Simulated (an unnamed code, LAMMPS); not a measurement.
# Site preference of a vacancy of Ca in glassy CaAl2SiO6 (130 atoms), part 2 of 3

Aim: make a vacancy of Ca at several sites of glassy CaAl2SiO6 (130 atoms), relax each, and compare their energies.

unnamed code; Kohn-Sham DFT, PBE, PAW (set soft_2), plane waves.

The cell: 26 Al, 13 Ca, 78 O and 13 Si. The quench rate of 10 K/ps far exceeds what a furnace or splat quench reaches. The starting topology of bonds comes from the classical model. Sampling is at Γ alone, for a cell whose shortest periodic width is 12 Å.

So far. Step 2 (Single point at the start): The r.m.s. force at the start is 1.3 eV/Å. Step 3 (Relaxation): The relaxation converged after 13 steps, 11.1 eV below its start, with a largest force component of 0.032 eV/Å.

**4. Single point at the relaxed geometry**

The electronic structure is read at the final geometry, in a run of its own.

File input.yaml:

```yaml
crystal:
  lattice:
    - [11.7561, 0.0, 0.0]
    - [0.0, 11.7561, 0.0]
    - [0.0, 0.0, 11.7561]
  atoms:
    - { symbol: Al, position: [0.24448, 0.36168, 0.46115] }
    - { symbol: Al, position: [0.31226, 0.26669, 0.02943] }
    - { symbol: Al, position: [0.31474, 0.98208, 0.06009] }
    - { symbol: Al, position: [0.10699, 0.59814, 0.49524] }
    - { symbol: Al, position: [0.21993, 0.07958, 0.43141] }
    - { symbol: Al, position: [0.27589, 0.17923, 0.24658] }
    [... 118 atom lines left out ...]
    - { symbol: Si, position: [0.6322, 0.9474, 0.35801] }
    - { symbol: Si, position: [0.76438, 0.37626, 0.68952] }
    - { symbol: Si, position: [0.21811, 0.44171, 0.2118] }
    - { symbol: Si, position: [0.9513, 0.20448, 0.21799] }
    - { symbol: Si, position: [0.45151, 0.8092, 0.20325] }
    - { symbol: Si, position: [0.29824, 0.76213, 0.39719] }
kpoints:
  mp_grid: { grid: [1, 1, 1] }
hamiltonian:
  xc: pbe
scf:
  occupations: { method: fermi_dirac, width: 0.05 }
output:
  forces: true
  stress: true
  populations: intrinsic
  dos:
    method: { smearing: { sigma: 0.15 } }
    de: 0.1
    projected: { site_lists: { Al: [Al], Ca: [Ca], O: [O], Si: [Si] } }
  eigenvalues: true
  write_density: true
  write_potential: true
  volumetric_format: npy
  elf: true
```

Run with:

```sh
$ dft run input.yaml --threads 8 --pin off --max-ram 15872MiB --backend cpu --events-out ev --progress --plain --runs-dir out
```

Numbers of over 12 decimals in the logs are rounded to 6 here.

The program printed:

```text
[...]
Crystal: 130 atoms, lattice volume = 1624.762 Å³
Basis set: ecut = 420 eV, 31559 PW (Γ), exchange–correlation on 160×160×160 points (8 copies of the dense FFT grid, shifted against one another)
Bands: 494, of which v1, the nominal top of the filled ones, is band 364 counted from 1 (363 counted from 0)
Symmetry: 1 space group operations
[...]
k-points: 1
[...]
SCF iter   1: F=—  HF=-90300.134297 eV  |F-HF|=—  |Δ(HF+E_count)|=         —  Δρ=2.03e-3  dr2=9.51e-2  ethr=1.77e-3  ⟨swp⟩=6.0  Hψ=2164  notcnv=0  defer=114
[...]
SCF iter   9: F=-90300.140661 eV  HF=-90300.140661 eV  |F-HF|=1.26e-8  |Δ(HF+E_count)|=   1.36e-7  Δρ=2.02e-6  dr2=6.23e-8  ethr=1.37e-11  ⟨swp⟩=22.0  Hψ=4584  notcnv=0
SCF 1 converged in 9 iterations: F = -90300.140661 eV  dr2 = 6.23e-8
[...]
SCF converged after 9 iterations
Free energy (F): -90300.140661 eV
[...]
Internal energy: -90300.140661 eV  (E = F + TS)
E sigma→0 (E₀):  -90300.140661 eV
Fermi energy:    6.949930 eV
[...]
--- Forces (eV/Å), atoms counted from 1 ---
  atom   1  Al    -0.00007678    -0.00007499     0.00062438
  atom   2  Al    -0.00211166    -0.00204152    -0.01159467
  atom   3  Al    -0.00781019     0.00527100     0.00171255
  atom   4  Al    -0.00549998     0.00228887     0.00218149
  atom   5  Al     0.00052482     0.00386354     0.00304507
  atom   6  Al    -0.00345652    -0.00487003    -0.00382621
  atom   7  Al     0.01559792     0.01469460    -0.00500284
  atom   8  Al    -0.01039178     0.00207038     0.00199422
  atom   9  Al    -0.02952543     0.00164492    -0.02345114
  atom  10  Al    -0.00022134     0.00167888     0.00389735
  atom  11  Al     0.00225674    -0.00164263    -0.00196281
  atom  12  Al     0.00181891    -0.00213706     0.00551747
  atom  13  Al    -0.00678897    -0.00578269    -0.00762818
  atom  14  Al     0.00408604    -0.00850904    -0.00567973
[...]
atom 129  Si    -0.00321821     0.00081923    -0.00564478
  atom 130  Si    -0.00674953     0.00592056     0.00021092
  max |Σ_I F_I| component: 9.44e-5 eV/Å
--- Stress (GPa, compression-positive) ---
        0.790756      -0.125088      -1.025104
       -0.125096      -0.324236      -0.948575
       -1.025108      -0.948579      -0.517271
  P = ⅓ Tr σ = -0.0169 GPa (-0.169 kbar)
--- Band table (eV) ---
[...]
--- intrinsic populations: 130 sites ---
  site symbol       q [e]
     0     Al      1.7320
     1     Al      1.7480
     2     Al      1.6797
[...]
129     Si      2.3355
  spilling = -0.000000 (of n_electrons = 728.000000)
```

Wall time 22 s (8 threads of Arm Neoverse V1, shared host); peak memory 2.4 GiB.

Read from the output:

| Quantity | Value |
| --- | --- |
| free energy | -90300.1407 eV |
| free energy per atom | -694.6165 eV/atom |
| SCF cycles | 9 |
| pressure | -0.01692 GPa |
| r.m.s. force component | 0.00722 eV/Å |
| longest force | 0.03774 eV/Å |
| Fermi energy | 6.95 eV |
| gap (highest filled to lowest empty level) | 3.529 eV |

Intrinsic-atomic-orbital charges by element and coordination:

```tsv
element	coordination	atoms	mean charge (e)	spread	least	most
Al	all	26	1.27	0.0337	1.19	1.33
Al	4	21	1.27	0.035	1.19	1.33
Al	5	5	1.27	0.0274	1.24	1.32
Ca	all	13	1.79	0.0118	1.77	1.81
Ca	4	1	1.78	0	1.78	1.78
Ca	5	4	1.78	0.0054	1.78	1.79
Ca	6	5	1.79	0.0078	1.77	1.80
Ca	7	3	1.81	0.0032	1.80	1.81
O	all	78	-0.996	0.0987	-1.31	-0.866
O	2	10	-0.902	0.0223	-0.947	-0.866
O	3	56	-1.00	0.0902	-1.28	-0.869
O	4	12	-1.05	0.120	-1.31	-0.897
Si	all	13	1.65	0.0339	1.58	1.69
```

Density of states as counts of states in windows of 1 eV (from the Fermi level), total and the larger projections:

```tsv
from (eV)	to (eV)	total	O p	Al p
-10	-9	9.6	6.6	0.2
-9	-8	24.9	18.2	0.9
-8	-7	38.8	29.6	2.0
-7	-6	52.5	41.6	3.9
-6	-5	76.6	64.3	4.9
-5	-4	88.3	79.7	3.3
-4	-3	101.2	95.0	1.7
-3	-2	64.3	61.3	0.8
-2	-1	5.5	5.3	0.1
-1	1	0.0	0.0	0.0
1	2	2.0	0.0	0.1
2	3	0.9	0.1	0.1
3	4	36.9	2.5	4.6
4	5	61.9	3.8	7.8
```

Between -26 and -10 eV lie 240 more states.

The levels nearest the highest filled one (over half full), pooled over k-points and spins:

```tsv
level less the highest filled one (eV)	occupation
-0.338	2
-0.316	2
-0.243	2
-0.199	2
-0.101	2
0	2
3.53	0
4.87	0
4.94	0
4.99	0
5.10	0
5.18	0
```

Electrostatic potential energy in the ab plane at fractional z = 0.397, with atoms of Al and Ca and O and Si within 0.2 Å of it. With pseudopotentials it is smooth inside the atoms' cores, unlike the true potential.

Values in eV, 13 rows by 16 columns, each cell a mean:
```
-21   6   9   9  10  11  12  11   7 -18 -33  -1   9   8 -10 -38
  4   9  11  10   6   8  11  11   9   1 -13 -10   6   8   6   0
 10  11  10   2 -28 -23   5  11  11  11   3 -11 -27 -15  -2   9
 10   9 -16 -21 -27 -23  -5   7  11  11   9  -4 -33 -20   7  11
  8   6  -9  -6   7   7   1   5   8   9  10  -3 -14   7  11  11
-22   6   8  11  11  10   5  -1   3   8   9   6   5  11  11 -17
 -5  10   9   9  11  11   8   4   5   6   5   5   9  11   7  -7
 -6   8   3  -3   2   2 -18   6   8   7   0  -3  -5 -14  -5  -2
  1   9   9  -1  -2   6   2  10   9   9   6   5  -6 -19   1  -4
 11  12  10 -17  -5  10  10   7   8  10   9   2  -6   3   9  10
 12  12   8 -18  -5   9   1  -8  -4   8   7 -16 -40 -15   7   7
 10  10   0  -8  -5   7   1  -7  -3   1   7   0 -12   1   7   4
 -5   7   2  -6  -2   9  10   8   6 -14  -3   6   8   8   0 -17
```
Columns run along a (11.8 Å; values clipped at the 3rd and 97th percentile), rows up along b (11.8 Å). Atoms in or near the plane, at fractional coordinates: Al at (0.97, 0.41), Ca at (0.97, 0.97), O at (0.18, 0.69), O at (0.82, 0.37), O at (0.99, 0.55), O at (0.23, 0.22), Si at (0.79, 0.75), Si at (0.30, 0.76).

ELF in the ab plane at fractional z = 0.397, with atoms of Al and Ca and O and Si within 0.2 Å of it. It is the smooth field of the valence electrons, not physical close to the nuclei.

Values, 13 rows by 16 columns, each cell a mean:
```
0.75 0.07 0.04 0.10 0.25 0.17 0.03 0.03 0.17 0.35 0.27 0.26 0.07 0.02 0.54 0.83
0.18 0.01 0.02 0.31 0.66 0.53 0.09 0.08 0.25 0.22 0.74 0.73 0.33 0.24 0.35 0.33
0.09 0.12 0.33 0.32 0.30 0.24 0.21 0.11 0.04 0.14 0.65 0.74 0.35 0.58 0.77 0.63
0.04 0.43 0.74 0.73 0.40 0.42 0.74 0.67 0.18 0.02 0.12 0.34 0.35 0.30 0.49 0.28
0.39 0.27 0.70 0.71 0.31 0.34 0.66 0.49 0.11 0.01 0.28 0.76 0.80 0.38 0.09 0.39
0.71 0.44 0.13 0.12 0.03 0.03 0.09 0.27 0.12 0.08 0.12 0.48 0.64 0.21 0.36 0.76
0.68 0.23 0.43 0.46 0.11 0.22 0.33 0.17 0.10 0.56 0.54 0.14 0.16 0.18 0.24 0.69
0.09 0.20 0.71 0.78 0.25 0.65 0.80 0.59 0.11 0.39 0.52 0.26 0.72 0.72 0.50 0.03
0.13 0.07 0.21 0.33 0.19 0.45 0.68 0.44 0.07 0.14 0.16 0.23 0.71 0.72 0.54 0.06
0.05 0.04 0.50 0.74 0.72 0.17 0.09 0.10 0.06 0.24 0.24 0.17 0.41 0.27 0.11 0.11
0.38 0.05 0.54 0.75 0.70 0.16 0.25 0.24 0.08 0.11 0.06 0.63 0.84 0.55 0.43 0.73
0.31 0.04 0.10 0.17 0.17 0.20 0.17 0.07 0.44 0.71 0.43 0.24 0.51 0.20 0.44 0.62
0.38 0.06 0.12 0.14 0.10 0.29 0.25 0.09 0.52 0.79 0.61 0.12 0.05 0.02 0.24 0.56
```
Columns run along a (11.8 Å), rows up along b (11.8 Å). Atoms in or near the plane, at fractional coordinates: Al at (0.97, 0.41), Ca at (0.97, 0.97), O at (0.18, 0.69), O at (0.82, 0.37), O at (0.99, 0.55), O at (0.23, 0.22), Si at (0.79, 0.75), Si at (0.30, 0.76).

Filled and empty levels are parted by 3.53 eV (at Γ alone); a semilocal functional tends to put such gaps too low. In a disordered cell it changes from sample to sample, and tail or defect levels can set it. Mean intrinsic-atomic-orbital charges: Al +1.27, Ca +1.79, O -1.00, Si +1.65 e.

**5. Vacancy of Ca, site Ca28**

The site has 4 bonded neighbours (O4) at 2.47 Å on average, by cutoffs that count no bonds between two metal atoms or like ions. The change is made in the relaxed cell and the atoms are relaxed again, with spin allowed.

File input.yaml:

```yaml
crystal:
  lattice:
    - [11.7561, 0.0, 0.0]
    - [0.0, 11.7561, 0.0]
    - [0.0, 0.0, 11.7561]
  atoms:
    [... atom lines 1 to 24 left out ...]
    - { symbol: Al, position: [0.31185, 0.5373, 0.6546] }
    - { symbol: Al, position: [0.09429, 0.00289, 0.17717] }
    - { symbol: Ca, position: [0.92653, 0.58213, 0.76029] }
    - { symbol: Ca, position: [0.96916, 0.96889, 0.41084] }
    - { symbol: Ca, position: [0.04173, 0.67725, 0.24645] }
    - { symbol: Ca, position: [0.56439, 0.9916, 0.97244] }
    - { symbol: Ca, position: [0.81983, 0.86589, 0.6371] }
    [... atom lines 32 to 129 left out ...]
magnetization:
  spin_polarized: true
kpoints:
  mp_grid: { grid: [1, 1, 1] }
hamiltonian:
  xc: pbe
scf:
  occupations: { method: fermi_dirac, width: 0.025 }
  lower_state_search: "off"
output:
  forces: true
  eigenvalues: true
relax:
  f_tol: 0.05
  max_steps: 90
```

The program printed:

```text
[...]
Crystal: 129 atoms, lattice volume = 1624.762 Å³
Basis set: ecut = 420 eV, 31559 PW (Γ), exchange–correlation on 160×160×160 points (8 copies of the dense FFT grid, shifted against one another)
Bands: 490, of which v1, the nominal top of the filled ones, is band 359 counted from 1 (358 counted from 0)
Symmetry: 1 space group operations
[...]
k-points: 1
[...]
Starting moments: Σ|m| = 2.4 μB on 4 of 129 sites
[...]
SCF iter   1: F=—  HF=-88551.114502 eV  |F-HF|=—  |Δ(HF+E_count)|=         —  Δρ=4.97e-2 (↑4.75e-2 ↓4.97e-2)  dr2=2.39e2  dr2_m=8.14e-1  M=0.027 μB ∫|m|=0.858 μB  β_m=0.30  ethr=3.10e-3  ⟨swp⟩=9.0  Hψ=4784  notcnv=0  defer=124
[...]
spin=Collinear: Resta preconditioning applied to the charge; magnetization (m = ρ↑ − ρ↓) channel mixes plain (no charge-response kernel on spin).
SCF iter   2: F=—  HF=-88505.246669 eV  |F-HF|=—  |Δ(HF+E_count)|=    4.59e1  Δρ=3.15e-2 (↑2.89e-2 ↓3.15e-2)  dr2=1.01e2  dr2_m=6.99e-1  M=1.300 μB ∫|m|=1.599 μB  β_m=0.30  ethr=3.10e-3  ⟨swp⟩=3.0  Hψ=1844  notcnv=0  defer=250
[...]
spin=Collinear: Kerker preconditioning applied to the charge; magnetization (m = ρ↑ − ρ↓) channel mixes plain (no charge-response kernel on spin).
SCF iter   3: F=—  HF=-88482.581785 eV  |F-HF|=—  |Δ(HF+E_count)|=    2.27e1  Δρ=2.08e-2 (↑1.75e-2 ↓2.08e-2)  dr2=3.63e1  dr2_m=4.49e-1  M=0.564 μB ∫|m|=1.199 μB  β_m=0.30  ethr=3.10e-3  ⟨swp⟩=4.0  Hψ=2604  notcnv=0  defer=252
SCF iter   4: F=—  HF=-88477.569688 eV  |F-HF|=—  |Δ(HF+E_count)|=    5.01e0  Δρ=1.99e-2 (↑1.22e-2 ↓1.99e-2)  dr2=2.07e1  dr2_m=1.09e0  M=1.933 μB ∫|m|=2.113 μB  β_m=0.30  ethr=3.10e-3  ⟨swp⟩=4.0  Hψ=1216  notcnv=0  defer=252
[...]
SCF iter   8: F=—  HF=-88474.520551 eV  |F-HF|=—  |Δ(HF+E_count)|=   1.32e-1  Δρ=5.24e-3 (↑3.12e-3 ↓5.24e-3)  dr2=1.94e0  dr2_m=1.06e-1  M=1.944 μB ∫|m|=2.067 μB  β_m=0.30  ethr=3.84e-4  ⟨swp⟩=2.0  Hψ=1139  notcnv=0  defer=250
[...]
spin-set hold released at iteration 8 (site moments contracting): the magnetisation degrees of freedom join the quasi-Newton model from the next iteration; the mixer history was flushed
SCF iter   9: F=—  HF=-88474.483537 eV  |F-HF|=—  |Δ(HF+E_count)|=   3.70e-2  Δρ=3.59e-3 (↑2.29e-3 ↓3.59e-3)  dr2=1.23e0  dr2_m=5.25e-2  M=1.829 μB ∫|m|=1.968 μB  β_m=0.43  ethr=2.70e-4  ⟨swp⟩=1.5  Hψ=732  notcnv=0  defer=250
[...]
SCF iter  14: F=—  HF=-88474.295990 eV  |F-HF|=—  |Δ(HF+E_count)|=   4.56e-2  Δρ=1.09e-3 (↑7.52e-4 ↓1.09e-3)  dr2=1.64e-1  dr2_m=2.94e-3  M=1.932 μB ∫|m|=2.100 μB  β_m=0.44  ethr=7.11e-5  ⟨swp⟩=3.5  Hψ=1246  notcnv=0  defer=250
[...]
SCF iter  30: F=-88474.273551 eV  HF=-88474.273557 eV  |F-HF|=6.05e-6  |Δ(HF+E_count)|=   3.36e-7  Δρ=1.71e-5 (↑4.01e-6 ↓1.71e-5)  dr2=7.79e-6  dr2_m=1.31e-6  M=1.964 μB ∫|m|=2.129 μB  β_m=0.24  ethr=4.35e-9  ⟨swp⟩=1.0  Hψ=1977  notcnv=0
SCF iter  31: F=-88474.273555 eV  HF=-88474.273557 eV  |F-HF|=1.69e-6  |Δ(HF+E_count)|=   1.15e-7  Δρ=8.65e-6 (↑2.48e-6 ↓8.65e-6)  dr2=2.10e-6  dr2_m=2.61e-7  M=1.964 μB ∫|m|=2.129 μB  ethr=1.09e-9  ⟨swp⟩=2.0  Hψ=2331  notcnv=0
SCF 1 converged in 31 iterations: F = -88474.273555 eV  dr2 = 2.10e-6
[...]
relax step   1: F+E_penalty+E_count = -88474.27355520 eV  Δ(F+E_penalty+E_count) = +0.000e0 eV  max|allowed force component| = 1.478e0 eV/Å  Δτ_max = 0.0000 Å  (31 SCF iters, dr2 threshold 6.25e-5 eV, accepted)
[... from here on, the SCF cycles and remarks between the steps are left out ...]
relax step   2: F+E_penalty+E_count = -88475.25356494 eV  Δ(F+E_penalty+E_count) = -9.800e-1 eV  max|allowed force component| = 8.603e-1 eV/Å  Δτ_max = 0.1941 Å  (24 SCF iters, dr2 threshold 1.00e-4 eV, accepted)
relax step   3: F+E_penalty+E_count = -88475.66201928 eV  Δ(F+E_penalty+E_count) = -4.085e-1 eV  max|allowed force component| = 3.927e-1 eV/Å  Δτ_max = 0.1953 Å  (29 SCF iters, dr2 threshold 4.63e-5 eV, accepted)
relax step   4: F+E_penalty+E_count = -88475.88778395 eV  Δ(F+E_penalty+E_count) = -2.258e-1 eV  max|allowed force component| = 2.661e-1 eV/Å  Δτ_max = 0.2000 Å  (24 SCF iters, dr2 threshold 3.21e-5 eV, accepted)
relax step   5: F+E_penalty+E_count = -88475.98084588 eV  Δ(F+E_penalty+E_count) = -9.306e-2 eV  max|allowed force component| = 2.282e-1 eV/Å  Δτ_max = 0.1375 Å  (22 SCF iters, dr2 threshold 1.47e-5 eV, accepted)
relax step   6: F+E_penalty+E_count = -88476.02590855 eV  Δ(F+E_penalty+E_count) = -4.506e-2 eV  max|allowed force component| = 1.703e-1 eV/Å  Δτ_max = 0.0488 Å  (24 SCF iters, dr2 threshold 2.39e-5 eV, accepted)
relax step   7: F+E_penalty+E_count = -88476.09924334 eV  Δ(F+E_penalty+E_count) = -7.333e-2 eV  max|allowed force component| = 1.559e-1 eV/Å  Δτ_max = 0.2000 Å  (26 SCF iters, dr2 threshold 1.61e-5 eV, accepted)
relax step   8: F+E_penalty+E_count = -88476.14448019 eV  Δ(F+E_penalty+E_count) = -4.524e-2 eV  max|allowed force component| = 4.316e-1 eV/Å  Δτ_max = 0.1954 Å  (21 SCF iters, dr2 threshold 1.35e-5 eV, accepted)
relax step   9: F+E_penalty+E_count = -88476.18032431 eV  Δ(F+E_penalty+E_count) = -3.584e-2 eV  max|allowed force component| = 3.935e-1 eV/Å  Δτ_max = 0.0747 Å  (20 SCF iters, dr2 threshold 1.00e-4 eV, accepted)
relax step  10: F+E_penalty+E_count = -88476.22313674 eV  Δ(F+E_penalty+E_count) = -4.281e-2 eV  max|allowed force component| = 2.348e-1 eV/Å  Δτ_max = 0.0583 Å  (13 SCF iters, dr2 threshold 1.00e-4 eV, accepted)
relax step  11: F+E_penalty+E_count = -88476.24623964 eV  Δ(F+E_penalty+E_count) = -2.310e-2 eV  max|allowed force component| = 1.678e-1 eV/Å  Δτ_max = 0.0383 Å  (20 SCF iters, dr2 threshold 1.96e-5 eV, accepted)
relax step  12: F+E_penalty+E_count = -88476.21911564 eV  Δ(F+E_penalty+E_count) = +2.712e-2 eV  max|allowed force component| = 3.455e-1 eV/Å  Δτ_max = 0.2000 Å  (19 SCF iters, dr2 threshold 1.00e-5 eV, rejected (line search))
relax step  13: F+E_penalty+E_count = -88476.28958185 eV  Δ(F+E_penalty+E_count) = -4.334e-2 eV  max|allowed force component| = 1.096e-1 eV/Å  Δτ_max = 0.0976 Å  (19 SCF iters, accepted)
relax step  14: F+E_penalty+E_count = -88476.29354220 eV  Δ(F+E_penalty+E_count) = -3.960e-3 eV  max|allowed force component| = 1.142e-1 eV/Å  Δτ_max = 0.0593 Å  (15 SCF iters, dr2 threshold 5.11e-6 eV, accepted)
relax step  15: F+E_penalty+E_count = -88476.23684533 eV  Δ(F+E_penalty+E_count) = +5.670e-2 eV  max|allowed force component| = 2.387e-1 eV/Å  Δτ_max = 0.1500 Å  (16 SCF iters, dr2 threshold 5.56e-6 eV, rejected (line search))
relax step  16: F+E_penalty+E_count = -88476.30569442 eV  Δ(F+E_penalty+E_count) = -1.215e-2 eV  max|allowed force component| = 4.209e-2 eV/Å  Δτ_max = 0.0449 Å  (20 SCF iters, accepted)
SCF converged after 20 iterations
Magnetization: 1.9972 μB (359.9986 up, 358.0014 down)
Absolute magnetization: 2.1704 μB (∫|ρ↑−ρ↓|, with the PAW one-centre terms)
[...]
Per-site moments (μB) at R_I (Å): [(-0.000483487, 0.760939), (0.000204944, 0.757722), (2.8401191478607578e-5, 0.715629), (-0.00088116, 0.730015), (0.000162561, [...]
Free energy (F): -88476.305694 eV
[...]
Internal energy: -88476.265410 eV  (E = F + TS)
E sigma→0 (E₀):  -88476.285552 eV
Entropy (-TS):   -0.040285 eV (-0.312 meV/atom)
Fermi energy:    4.758256 eV
[...]
Σ components = -88476.305694   (vs F -88476.305694, Δ=0.00e0)
--- Forces (eV/Å), atoms counted from 1 ---
  atom   1  Al     0.01803116    -0.01008909     0.00938950
  atom   2  Al    -0.00301726     0.03796147    -0.01257667
  atom   3  Al     0.01540073    -0.01977304    -0.04182530
  atom   4  Al     0.00810664    -0.00461967     0.00634221
[...]
atom 129  Si     0.00053286    -0.02966337    -0.02325264
  max |Σ_I F_I| component: 1.28e-4 eV/Å
--- Band table (eV) ---
[...]
--- Relaxed structure (16 steps of the walk, 14 accepted, 0 SCFs on fresh bases) ---
  F+E_penalty+E_count = -88476.30569442 eV   max|allowed force component| = 4.209e-2 eV/Å
  atoms:
    - { symbol: Al, position: [0.239408, 0.362263, 0.470340] }
    - { symbol: Al, position: [0.309975, 0.266378, 0.029751] }
    - { symbol: Al, position: [0.320107, 0.985446, 0.062773] }
    - { symbol: Al, position: [0.111634, 0.599290, 0.497035] }
[...]
- { symbol: Si, position: [0.300747, 0.762197, 0.394041] }
```

Wall time 13 min (8 threads); peak memory 4.1 GiB.

The relaxation converged after 16 steps, 2.03 eV below its start, with a largest force component of 0.042 eV/Å.

The surroundings of the place of the removed atom, after relaxation: 10 atoms, nearest first, with positions taken from that point. Atoms keep their numbers of the cell before the removal, where the removed atom was number 28.

```tsv
atom	x	y	z	distance (Å)	bonds	moment (μB)
O112	-0.66	0.96	2.16	2.45	3	0.15
O51	-0.79	1.71	-1.74	2.57	3	0.01
Ca38	-2.00	1.76	0.41	2.69	8	0.00
O65	2.50	-0.70	1.00	2.78	3	0.00
O79	-2.92	-0.40	0.28	2.96	3	0.00
O93	-1.46	-2.74	-0.62	3.16	3	0.00
O47	0.17	-0.51	-3.14	3.19	3	0.00
Al17	-1.28	0.51	-2.94	3.25	4	0.00
O72	2.57	1.97	-0.59	3.29	3	0.00
Al9	3.29	0.37	-0.20	3.31	4	0.00
```

The column of bonds counts only the pairs O-Al within 2.27 Å, O-Si within 2.08 Å, O-Ca within 3.02 Å; other neighbours, such as metal atoms beside each other in a compound, aren't counted, and periodic images can show an atom twice.

The largest move is 0.73 Å, by O109.

**6. Vacancy of Ca, site Ca37**

The site has 7 bonded neighbours (O7) at 2.53 Å on average. 

Input and log are left out; they have the form of those shown for this kind of step.

The job ended after 14 min (8 threads of Arm Neoverse V1, shared host; peak memory 4.1 GiB; 1.8 h of CPU time).

The relaxation converged after 19 steps, 1.69 eV below its start, with a largest force component of 0.039 eV/Å.

[end of part 2 of 3]

[Logs are printed without paths, hosts, clocks, repeated set-up lines and the standing remarks that a program may print on its own settings, such as how far it seeks lower states.]

[Hosts, paths, dates, database ids (printed as entryN), source tags and the programs' standing remarks are cut or masked in the printed files.]
